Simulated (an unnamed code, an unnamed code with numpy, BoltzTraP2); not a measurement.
## BeCdO2 (invented, CuAu-ordered zincblende type): hole mobility, acoustic against temperature, fitted and tested on a withheld row

System: BeCdO2 (invented, CuAu-ordered zincblende type), 1 Be, 1 Cd and 2 O in the cell, space group P-4m2. Cell as run: a = 3.016, b = 3.016, c = 4.852 Å, angles 90.0, 90.0, 90.0°, 4 atoms. From the study “What limits the mobility in BeCdO2 (invented, CuAu-ordered zincblende type)”.

Method: DFT PBE, scalar-relativistic, plane waves, PAW (unnamed code). Settings shared by all rows: cutoff 420 eV. The relaxation-time mobilities include in-scattering, computed again from the inputs after a first pass without it. The continuum model cannot tell whether a carrier traps itself on a few atoms, as holes do in many halides and oxides. Two models stand side by side: the polaron model dresses the carrier and counts polar modes alone, while the relaxation-time model keeps the bare mass and adds acoustic and impurity scattering, so their mobilities need not agree. Hellwarth's formula also reads low where kT is well under the phonon energy, by about 3kT/2ħω. These are closed-form models on parabolic, isotropic bands, good for trends.

Models at n = N_ionised = 1e16 cm^-3; no intervalley or optical deformation scattering.

Computed values, one withheld:

| temperature (K) | hole mobility, acoustic (cm²/Vs) |
| --- | --- |
| 100 | 827.0 |
| 150 | 450.0 |
| 200 | 292.0 |
| 300 | ? |
| 400 | 103.0 |
| 500 | 73.9 |
| 700 | 44.6 |

**Question.** What hole mobility, acoustic should the row at temperature = 300 K hold? Fit a suitable law to the other rows.

**Law.** Phonon-limited mobilities often follow a power of the temperature over a limited range, a straight line of ln μ against ln T. Only rows from 200 K up are used. In symbols, ln μ = c0 + c1 ln T, with hole mobility, acoustic in cm²/Vs.

**Fit.** Least squares on 4 rows: the means are 6.01388 for ln T and 4.60297 for ln μ; the sums about the means are Sxx = 0.841449 and Sxy = -1.262. So c1 = Sxy/Sxx = -1.4998 and c0 = 4.60297 − c1 × 6.01388 = 13.623.

| temperature (K) | ln T | ln μ | computed | fit | computed − fit |
| --- | --- | --- | --- | --- | --- |
| 200 | 5.2983 | 5.6768 | 292.0 | 291.96 | 0.04 |
| 400 | 5.9915 | 4.6347 | 103.0 | 103.23 | -0.23 |
| 500 | 6.2146 | 4.3027 | 73.9 | 73.87 | 0.03 |
| 700 | 6.5511 | 3.7977 | 44.6 | 44.60 | 0.00 |

The exponent is c1 = -1.5, so μ goes as T^-1.5 over this range. This recovers the T^(−3/2) law that the deformation-potential formula has built in.

**Prediction.** At temperature = 300 K, ln T = 5.7038, the fit gives ln μ = 5.0684, so the law predicts 158.93 cm²/Vs. The computed value is 159.0 cm²/Vs, within one unit of its last digit of the prediction. The row lies between fitted rows, so this is an interpolation.

Measured cost of this study's runs, whether or not they are used above (BeCdO2, 4 atoms), all on 2 threads of AMD EPYC 9R45 (Zen 5), shared host:

| program | run | level | k-mesh | cutoff | dense mesh | runs | wall time |
| --- | --- | --- | --- | --- | --- | --- | --- |
| unnamed code | SCF | PBE | 6×6×4 | 420 eV | – | 1 | 0.44 s |
| unnamed code | cell relaxation | PBE | 6×6×4 | 420 eV | – | 1 | 3.5 s |
| unnamed code | cell relaxation | PBE | 10×10×6 | 420 eV | – | 2 | 5 to 5.6 s each |
| unnamed code | SCF, dense-mesh levels and bands, from a saved state | PBE | 10×10×6 | 420 eV | 20×20×12 | 1 | 6.7 s |
| unnamed code | SCF and states at listed k-points, from a saved state | PBE | 10×10×6 | 420 eV | – | 3 | 1.7 to 3.4 s each |
| BoltzTraP2 | BoltzTraP2 interpolation and integration | PBE | – | – | 20×20×12 | 1 | 2.8 s |
| unnamed code | relaxation of atoms and states at listed k-points | PBE | 8×8×4 | 420 eV | – | 6 | 2.3 to 6.7 s each |
| unnamed code | SCF | PBE | 8×8×4 | 420 eV | – | 2 | 0.5 to 1.4 s each |
| unnamed code | DFPT phonons | PBE | 10×10×6 | 420 eV | – | 1 | 53 s |
| unnamed code | SCF | PBE, spin-orbit | 10×10×6 | 420 eV | – | 1 | 6.3 s |
| unnamed code | SCF, dense-mesh levels and bands, from a saved state | PBE, spin-orbit | 10×10×6 | 420 eV | 16×16×10 | 1 | 24 s |
| unnamed code | SCF and states at listed k-points, from a saved state | PBE, spin-orbit | 10×10×6 | 420 eV | – | 3 | 5.9 to 16 s each |
| BoltzTraP2 | BoltzTraP2 interpolation and integration | PBE, spin-orbit | – | – | 16×16×10 | 1 | 3.7 s |

[Hosts, paths, dates, database ids (printed as entryN), source tags and the programs' standing remarks are cut or masked in the printed files.]
